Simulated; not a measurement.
## BaH2 (model cell, started as rutile): phonon inputs changed

Aim: a phonon run on BaH2 (model cell, started as rutile) at the usual settings, then tests of other inputs against it.

Calculated with an electronic-structure code; DFT PBEsol, scalar-relativistic, plane waves, PAW.

The structure was built from a prototype and need not be the compound's stable phase.

### Step 1. Set-up

It takes space group P4_2/mnm (No. 136, tetragonal). The conventional cell has a = 5.768 Å, b = 5.768 Å, c = 4.349 Å, α = 90.00°, β = 90.00°, γ = 90.00°. Nearest to Ba lie 6 H at 2.60 to 2.63 Å. H has 3 Ba at 2.60 to 2.63 Å nearest. Farther neighbours are not listed.

### Step 2. Phonons on a q mesh

The cell comes from relaxations at this level that are not shown. The mesh has a single point along some directions, so zone-edge points there are not solved. Linear response on a 1×1×2 q mesh gives force constants as far as a supercell of that size would.

Contents of input.yaml:

```yaml
crystal:
  lattice:
    - [5.7680838201, 0.0, 0.0]
    - [0.0, 5.7680838201, 0.0]
    - [0.0, 0.0, 4.3488321063]
  atoms:
    - { symbol: Ba, position: [0.0, 0.0, 0.0] }
    - { symbol: Ba, position: [0.5, 0.5, 0.5] }
    - { symbol: H, position: [0.318651767, 0.318651767, 0.0] }
    - { symbol: H, position: [0.681348233, 0.681348233, 0.0] }
    - { symbol: H, position: [0.818651767, 0.181348233, 0.5] }
    - { symbol: H, position: [0.181348233, 0.818651767, 0.5] }
kpoints:
  mp_grid: { grid: [4, 4, 6] }
hamiltonian:
  xc: pbesol
scf:
  occupations: { method: fixed }
output:
  eigenvalues: true
phonons:
  method: dfpt
  dielectric: true
  rigid_motions: translations
  raman: true
  qmesh: [1, 1, 2]
  temperatures: { t_max: 1000, t_step: 50 }
  qpath:
    path:
      - [[0.0, 0.0, 0.0], [0.0, 0.5, 0.0], [0.5, 0.5, 0.0], [0.0, 0.0, 0.0], [0.0, 0.0, 0.5], [0.0, 0.5, 0.5], [0.5, 0.5, 0.5], [0.0, 0.0, 0.5]]
      - [[0.0, 0.5, 0.0], [0.0, 0.5, 0.5]]
      - [[0.5, 0.5, 0.0], [0.5, 0.5, 0.5]]
    npoints: 10
```

Launch:

```sh
> dft run input.yaml --threads 8 --pin off --max-ram 14336MiB --backend cpu --events-out ev --progress --plain --runs-dir out
```

Numbers of over 12 decimals in the logs are rounded to 6 here.

The log of the run:

```text
Warning: phonons: the dynamical matrix that this run interpolates holds no multipole term above the dipole-dipole one, and a site of this crystal is no centre of inversion, so its interpolated transverse optical and acoustic branches and sound speeds can stay off near Gamma, and the density of states and the thermodynamics with them. What a run solves at a wave vector of phonons.qpoints, Gamma apart, where the deck admits one, is free of this, and under fd what a larger phonons.supercell samples
Engine: dft, aarch64-unknown-linux-gnu
Pseudopotentials: kind: paw
Pseudopotential: Ba, paw, valence charge 10, recommended cutoff 420 eV (normal), Ba.paw
Pseudopotential: H, paw, valence charge 1, recommended cutoff 420 eV (normal), H.paw
Functional definition: PBEsol
  exchange = pbesol_x
  correlation = pbesol_c
Crystal: 6 atoms, lattice volume = 144.689 Å³
Basis set: ecut = 420 eV, 2835 PW (Γ), exchange–correlation on 80×80×60 points (8 copies of the dense FFT grid, shifted against one another)
Bands: 18, of which v1, the nominal top of the filled ones, is band 12 counted from 1 (11 counted from 0)
Symmetry: 16 space group operations
k-points: 52 of 96 (irreducible under 1 space group operation, time reversal used)
Non-local potential: Ba, projectors of the file, l = 0: 3, l = 1: 2, l = 2: 2, l = 3: 2
Non-local potential: H, projectors of the file, l = 0: 2, l = 1: 1
PAW form: soft (Blöchl's): semilocal exchange-correlation on the pseudo side does not see the compensation charge
PAW frozen core: Ba, regenerated for the run's functional, and the local potential with it (the file was generated under x = pbe(κ = 0.804, μ = 0.219515), c = pbe(β = 0.066725))
PAW one-centre angular grid: Ba, 194 points (default); XC on 64 Gauss nodes
PAW one-centre angular grid: H, 110 points (default); XC on 64 Gauss nodes
Initial density: superposition of atomic densities (neutral atoms: chi_scale 0, normalization atom), corrected by the library's trained network
Initial wavefunctions: pseudopotential atomic-orbital guess
Functional: x = pbesol(κ = 0.804, μ = 0.123457), c = pbesol(β = 0.046)
SCF iter   1: F=—  HF=-11789.781606 eV  |F-HF|=—  |Δ(HF+E_count)|=         —  Δρ=3.68e-3  dr2=1.77e-2  ethr=1.77e-3  ⟨swp⟩=5.0  Hψ=4532  notcnv=0  defer=192
preconditioner: auto → Resta (q_TF=auto, 2.022 Å⁻¹)  ε∞=2.5  [insulator: Δε(μ)=1.592 eV  Ē_g=11.442 eV  n_scr=18 (ndim 8)  ℏωp=13.8 eV  f_vac=0.000  ε∞_Penn≈2.5]
SCF iter   2: F=—  HF=-11789.777428 eV  |F-HF|=—  |Δ(HF+E_count)|=   4.18e-3  Δρ=1.47e-3  dr2=3.17e-3  ethr=7.35e-5  ⟨swp⟩=2.8  Hψ=1874  notcnv=0  defer=208
SCF iter   3: F=—  HF=-11789.777201 eV  |F-HF|=—  |Δ(HF+E_count)|=   2.27e-4  Δρ=2.06e-4  dr2=1.16e-4  ethr=1.32e-5  ⟨swp⟩=2.2  Hψ=1173  notcnv=0  defer=208
SCF iter   4: F=—  HF=-11789.777283 eV  |F-HF|=—  |Δ(HF+E_count)|=   8.25e-5  Δρ=5.16e-5  dr2=4.20e-6  ethr=4.82e-7  ⟨swp⟩=2.4  Hψ=1392  notcnv=0  defer=206
SCF iter   5: F=—  HF=-11789.777287 eV  |F-HF|=—  |Δ(HF+E_count)|=   3.63e-6  Δρ=1.42e-5  dr2=3.57e-7  ethr=1.75e-8  ⟨swp⟩=3.0  Hψ=1494  notcnv=0  defer=125
SCF iter   6: F=—  HF=-11789.777288 eV  |F-HF|=—  |Δ(HF+E_count)|=   9.53e-7  Δρ=2.40e-6  dr2=1.22e-8  ethr=1.49e-9  ⟨swp⟩=2.9  Hψ=1348  notcnv=0  defer=116
SCF iter   7: F=—  HF=-11789.777288 eV  |F-HF|=—  |Δ(HF+E_count)|=   3.03e-8  Δρ=5.55e-7  dr2=3.81e-10  ethr=5.08e-11  ⟨swp⟩=2.7  Hψ=1309  notcnv=0  defer=116
SCF iter   8: F=-11789.777288 eV  HF=-11789.777288 eV  |F-HF|=5.46e-12  |Δ(HF+E_count)|=  7.11e-10  Δρ=7.99e-8  dr2=7.04e-12  ethr=1.00e-12  ⟨swp⟩=13.1  Hψ=7464  notcnv=0
SCF 1 converged in 8 iterations: F = -11789.777288 eV  dr2 = 7.04e-12
  greatest PAW one-centre occupation: 0.956 electrons in one spin orbital (limit 2), on the Ba atom at site 1 (counted from 0), in its partial waves of l = 0
DFPT response loops at Γ: preconditioner auto → Resta (q_TF=auto, 2.022 Å⁻¹)  ε∞=6.0 (no band partly filled); β = 1.00, the filter's whole step (`scf.mixing.beta` (0.50) is not read by the response loops at its default; to damp them type it under 1.00, their step now; it binds the ground state too); Broyden in place of MSR1
── the response to a field inside a basis, on 6×6×8 k-points: an SCF that follows is theirs, and a resumed run solves both again ──
Bands: 13, of which v1, the nominal top of the filled ones, is band 12 counted from 1 (11 counted from 0)
k-points: 24 of 288
Initial density: handed on by an earlier stage of this run
Initial wavefunctions: pseudopotential atomic-orbital guess (no wavefunctions were taken with the density)
Eigensolver: Dense (24 Hₖ)
SCF iter   1: F=—  HF=-11789.775867 eV  |F-HF|=—  |Δ(HF+E_count)|=         —  Δρ=1.47e-4  dr2=7.45e-6  ethr=1.00e-1
preconditioner: auto → Resta (q_TF=auto, 2.022 Å⁻¹)  ε∞=2.9  [insulator: Δε(μ)=1.894 eV  Ē_g=10.034 eV  n_scr=18 (ndim 8)  ℏωp=13.8 eV  f_vac=0.000  ε∞_Penn≈2.9]
SCF iter   2: F=—  HF=-11789.775872 eV  |F-HF|=—  |Δ(HF+E_count)|=   4.81e-6  Δρ=7.43e-5  dr2=1.86e-6  ethr=3.10e-8
SCF iter   3: F=—  HF=-11789.775875 eV  |F-HF|=—  |Δ(HF+E_count)|=   2.25e-6  Δρ=6.51e-6  dr2=4.37e-8  ethr=7.77e-9
SCF iter   4: F=—  HF=-11789.775875 eV  |F-HF|=—  |Δ(HF+E_count)|=   3.79e-8  Δρ=7.32e-7  dr2=1.15e-9  ethr=1.82e-10
SCF iter   5: F=-11789.775875 eV  HF=-11789.775875 eV  |F-HF|=9.09e-11  |Δ(HF+E_count)|=   2.18e-9  Δρ=1.39e-7  dr2=5.62e-11  ethr=4.77e-12
SCF 1 converged in 5 iterations: F = -11789.775875 eV  dr2 = 5.62e-11
DFPT response loops at Γ: preconditioner auto → Resta (q_TF=auto, 2.022 Å⁻¹)  ε∞=5.6 (no band partly filled); β = 1.00, the filter's whole step (`scf.mixing.beta` (0.50) is not read by the response loops at its default; to damp them type it under 1.00, their step now; it binds the ground state too); Broyden in place of MSR1
DFPT response loops at Γ: mixed as the last ones told, above
WARN: field response: ε∞ stands inside a basis, on 6×6×8 points; the force constants stand on the 4×4×6 k-mesh, whose period is 13.55 times the interband length at k = (0.0000, 0.0000, 0.0000), direct gap 1.655 eV, under 14: take them and everything formed from them as unconverged, and compare with a denser kpoints.mp_grid
NSCF: frozen V_eff on 24 k-points
NSCF: frozen V_eff on 80 k-points
DFPT response loops at q = (0, 0, -0.5) (fractional): preconditioner auto → Resta (q_TF=auto, 2.022 Å⁻¹)  ε∞=6.0 (no band partly filled); β = 1.00, the filter's whole step (`scf.mixing.beta` (0.50) is not read by the response loops at its default; to damp them type it under 1.00, their step now; it binds the ground state too); Broyden in place of MSR1
SCF converged after 8 iterations
Free energy (F): -11789.777288 eV
[...]
Γ frequencies (cm⁻¹): -187.34 -187.34 -140.86 0.00 0.00 0.00 60.85 115.21 115.21 518.37 617.61 673.55 762.53 762.53 781.97 781.97 924.62 1028.88
  ε∞ (high-frequency dielectric tensor):
        3.416648     0.000000     0.000000
        0.000000     3.416648     0.000000
        0.000000     0.000000     3.702893
  softest optical mode at Γ: -187.34 cm⁻¹; the repairs (sum rule, projections) moved no ω² at Γ by more than (1.60 cm⁻¹)²
  Born effective charges Z* (e; rows j = field, columns β = displacement):
    site 0:
         2.12463    0.02960    0.00000
         0.02960    2.12463    0.00000
         0.00000    0.00000    2.40475
    site 1:
         2.12463   -0.02960    0.00000
        -0.02960    2.12463    0.00000
         0.00000    0.00000    2.40475
    site 2:
        -1.06231   -0.18336    0.00000
        -0.18336   -1.06231    0.00000
         0.00000    0.00000   -1.20238
    site 3:
        -1.06231   -0.18336    0.00000
        -0.18336   -1.06231    0.00000
         0.00000    0.00000   -1.20238
    site 4:
        -1.06231    0.18336    0.00000
         0.18336   -1.06231    0.00000
         0.00000    0.00000   -1.20238
    site 5:
        -1.06231    0.18336    0.00000
         0.18336   -1.06231    0.00000
         0.00000    0.00000   -1.20238
  Z* charge neutrality: 2.279e-4 e pre-enforcement
  solved inside a basis spanned on kpoints, on 6×6×8 k-points: ε∞ is read to err by 1.1e-2, Z* by 1.1e-2 e (field_mesh: kpoints solves on kpoints); Z* is corrected for what the basis lacks
  Raman tensors (in the event stream and the table raman_tensors.tsv): an entry may err by 5.5e-2 Å², one of the second-order susceptibility by 1.4e-19 pm/V (basis, points and sum rule); their sum over the sites missed zero by 6.661e-16 Å² ahead of its enforcement
  optical modes at Γ without the LO–TO term, one row a degenerate level:
      ω (cm⁻¹)  modes    IR ((D/Å)²/amu)  static Raman (Å⁴/amu)  depolarisation
       -187.34      2            75.3249                 0.0000               —
       -140.86      1             0.0000                 6.4786           0.750
         60.85      1             0.0000                 0.0000               —
        115.21      2             9.2918                 0.0000               —
        518.37      1             0.0000                 0.0000               —
        617.61      1           134.2986                 0.0000               —
        673.55      1             0.0000                 0.0000               —
        762.53      2           131.2055                 0.0000               —
        781.97      2             0.0000               237.2996           0.750
        924.62      1             0.0000               167.7458           0.692
       1028.88      1             0.0000                95.2912           0.750
  optical modes at Γ + LO–TO along q̂ = [1.0000, 0.0000, 0.0000]:
      ω (cm⁻¹)  modes    IR ((D/Å)²/amu)  static Raman (Å⁴/amu)  depolarisation
       -187.34      1            37.6624                 0.0000               —
       -140.86      1             0.0000                 6.4786           0.750
         60.85      1             0.0000                 0.0000               —
         73.08      1             0.5534                 0.0000               —
        115.21      1             4.6459                 0.0000               —
        298.26      1            15.2236                 0.0000               —
        518.37      1             0.0000                 0.0000               —
        617.61      1           134.2986                 0.0000               —
        673.55      1             0.0000                 0.0000               —
        762.53      1            65.6028                 0.0000               —
        781.97      2             0.0000               237.2996           0.750
        924.62      1             0.0000               167.7458           0.692
        964.84      1            92.1341                 0.0000               —
       1028.88      1             0.0000                95.2912           0.750
  optical modes at Γ + LO–TO along q̂ = [0.0000, 1.0000, 0.0000]:
      ω (cm⁻¹)  modes    IR ((D/Å)²/amu)  static Raman (Å⁴/amu)  depolarisation
       -187.34      1            37.6624                 0.0000               —
       -140.86      1             0.0000                 6.4786           0.750
         60.85      1             0.0000                 0.0000               —
         73.08      1             0.5534                 0.0000               —
        115.21      1             4.6459                 0.0000               —
        298.26      1            15.2236                 0.0000               —
        518.37      1             0.0000                 0.0000               —
        617.61      1           134.2986                 0.0000               —
        673.55      1             0.0000                 0.0000               —
        762.53      1            65.6028                 0.0000               —
        781.97      2             0.0000               237.2996           0.750
        924.62      1             0.0000               167.7458           0.692
        964.84      1            92.1341                 0.0000               —
       1028.88      1             0.0000                95.2912           0.750
  optical modes at Γ + LO–TO along q̂ = [0.0000, 0.0000, 1.0000]:
      ω (cm⁻¹)  modes    IR ((D/Å)²/amu)  static Raman (Å⁴/amu)  depolarisation
       -187.34      2            75.3249                 0.0000               —
       -140.86      1             0.0000                 6.4786           0.750
         60.85      1             0.0000                 0.0000               —
        115.21      2             9.2918                 0.0000               —
        518.37      1             0.0000                 0.0000               —
        673.55      1             0.0000                 0.0000               —
        762.53      2           131.2055                 0.0000               —
        781.97      2             0.0000               237.2996           0.750
        924.62      1             0.0000               167.7458           0.692
        957.12      1           134.2986                 0.0000               —
       1028.88      1             0.0000                95.2912           0.750
--- Phonons (arbitrary-q DFPT): 2 irreducible q on the 1×1×2 mesh ---
  q = [0.0000, 0.0000, 0.0000] (star 1, of the zone-centre solve; hermiticity 1.63e-7, symmetrization 6.22e-8): -187.34 -187.34 -140.86 -0.00 -0.00 0.00 60.85 115.21 115.21 518.37 617.61 673.55 762.53 762.53 781.97 781.97 924.62 1028.88
  q = [0.0000, 0.0000, -0.5000] (star 1, 4 solved perturbations in 136 linear systems a pass and spin channel, the states on 40 of 96 k-point pairs; hermiticity 4.53e-8, symmetrization 3.13e-14): -101.51 -101.51 61.73 61.73 112.88 112.88 174.93 174.93 275.92 275.92 689.99 689.99 807.14 807.14 856.56 856.56 957.58 957.58
  sum rule: each row above includes the acoustic sum rule's correction from the zone centre's row sums; it moved no ω² by more than (0.91 cm⁻¹)²
  mesh force constants: q→R imaginary residual 0.00e0; ASR residual 6.312e-5 → 0.000e0 eV/Å²; symmetrization residual 1.554e-15 eV/Å²
  interpolated dispersion: 94 rows × 18 modes
  density of states and harmonic sums: on the 11×11×14 q-mesh, interpolated from the force constants of a 1×1×2 supercell (with the dipole–dipole term)
  largest difference from the sums on the solved wave vectors: F 5.11e-1 eV, S 7.14e-4 and C_V 1.97e-4 eV/K
  zero-point energy: 0.481672 eV/cell   skipped modes (ω ≤ 0): 295, of them read as no rigid motion or as one in doubt: 292 (1.683e0 modes/cell left out, lowest -199.77 cm⁻¹)   left out of the sums: 9.36e-2 of the cell's modes: C_V's classical limit lies that fraction below 3 k_B per atom; for a crystal, a wire or a layer, F and S can be off by more, and a phonons.interpolated_qmesh denser along its periods is the remedy for the sampling
[key lines of the parts left out:]
Fermi energy:    3.038740 eV
```

Wall time 64 s (8 threads of Arm Neoverse V2, shared host); peak memory 2 GiB.

Reading the cycles: dr2 is the Hartree energy of the density residual (eV), the measure of convergence; HF is the Harris–Foulkes estimate of the energy, which meets the free energy F at convergence.

This step gave:

```
gap on the k-mesh                                             : 1.655 eV
volume per atom                                               : 24.11 Å³
sum-rule residual before enforcement                          : 6.31e-5 eV/Å²
miss of the charge sum rule                                   : 2.28e-4 e
estimated error of the dielectric tensor                      : 0.01087
estimated error of the Born charges                           : 0.01079 e
point group                                                   : 4/mmm
highest optical mode at the zone centre (no LO-TO term)       : 1029 cm⁻¹
lowest optical zone-centre mode                               : -187.3 cm⁻¹
mean high-frequency dielectric constant                       : 3.512
largest Born charge (third of the trace)                      : 2.218 e
top of the zone-centre spectrum with the field                : 1029 cm⁻¹
lowest mode on the q mesh (acoustic modes at Γ apart)         : -187.3 cm⁻¹
highest frequency at a solved wavevector (no LO-TO term at Γ) : 1029 cm⁻¹
```

Frequencies (cm⁻¹) solved at each irreducible wavevector; negative means imaginary. Frequencies by wavevector, by row:

| q in reciprocal lattice units | star | mode 1 | mode 2 | mode 3 | mode 4 | mode 16 | mode 17 | mode 18 |
| --- | --- | --- | --- | --- | --- | --- | --- | --- |
| 0 0 0 | 1 | -187.3 | -187.3 | -140.9 | 0 | 782 | 924.6 | 1029 |
| 0 0 -0.5 | 1 | -101.5 | -101.5 | 61.7 | 61.7 | 856.6 | 957.6 | 957.6 |

Symmetry leaves 2 wavevectors to solve. The lowest mode among them, the acoustic zeros apart, lies at Γ and is imaginary, 187.3i cm⁻¹, so the energy falls along it.

The log warns of the k mesh: “the force constants stand on the 4×4×6 k-mesh, whose period is 13.55 times the interband length at k = (0.0000, 0.0000, 0.0000), direct gap 1.655 eV, under 14: take them and everything formed from them as unconverged”.

(Part 1 of 3 ends here.)

[Logs are printed without paths, hosts, clocks, repeated set-up lines and the standing remarks that a program may print on its own settings, such as how far it seeks lower states.]

[Hosts, paths, dates, database ids (printed as entryN), source tags and the programs' standing remarks are cut or masked in the printed files.]
